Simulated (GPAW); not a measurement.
Records of electronic-structure calculations.

```xyz
14
Lattice="9.000 0.000 0.000 0.000 9.000 0.000 0.000 0.000 32.903" Properties=species:S:1:pos:R:3 subject="Geometry or basis: what sets the conductance of CN in line between two Ga chains" method="GPAW LCAO, PAW setups; Landauer transmission from Green's functions with principal layers (ASE), zero bias (and 2 further levels or steps)" program="GPAW 26.7.0" settings_of_one_run="DZP basis, PBE, grid spacing 0.18 Å, smearing width 0.1 eV, energies (-2, 2, 0.025) eV, broadening 0.0001 eV, 1×1×3 SCF mesh, 15 k-points along the leads, period 7.65 Å, temperature 300 K, bias (0.1, 0.2, 0.5, 1, 1.5, 2) V" cost="7 runs, 21 min in all on 1 thread of Arm Neoverse V1, shared host (the runs of this entry)" notes="The leads kept an estimated spacing and the cell its length, so the junction may be under some tension or compression. The geometry comes from the orbital basis, which tends to overbind, and kept the symmetry of the start, so a structure of lower symmetry may lie lower. The run had no spin polarisation, so a magnetic state, which chains and small molecules with open shells often have, wasn’t tested. The currents use the zero-bias T(E) throughout, which holds only while the bias is small against the distance to the nearest feature." conductance="1.92 G₀" transmission_at_the_fermi_level_mean_of_the_spins="1.93" thermopower="about 0 (under 1.5 μV/K)"
Ga    4.500    4.500    1.275
Ga    4.500    4.500    3.825
Ga    4.500    4.500    6.375
Ga    4.500    4.500    8.925
Ga    4.500    4.500   11.475
Ga    4.500    4.500   13.807
C     4.500    4.500   15.748
N     4.500    4.500   16.951
Ga    4.500    4.500   18.932
Ga    4.500    4.500   21.428
Ga    4.500    4.500   23.978
Ga    4.500    4.500   26.528
Ga    4.500    4.500   29.078
Ga    4.500    4.500   31.628
```

[Logs are printed without paths, hosts, clocks, repeated set-up lines and the standing remarks that a program may print on its own settings, such as how far it seeks lower states.]

[Hosts, paths, dates, database ids (printed as entryN), source tags and the programs' standing remarks are cut or masked in the printed files.]
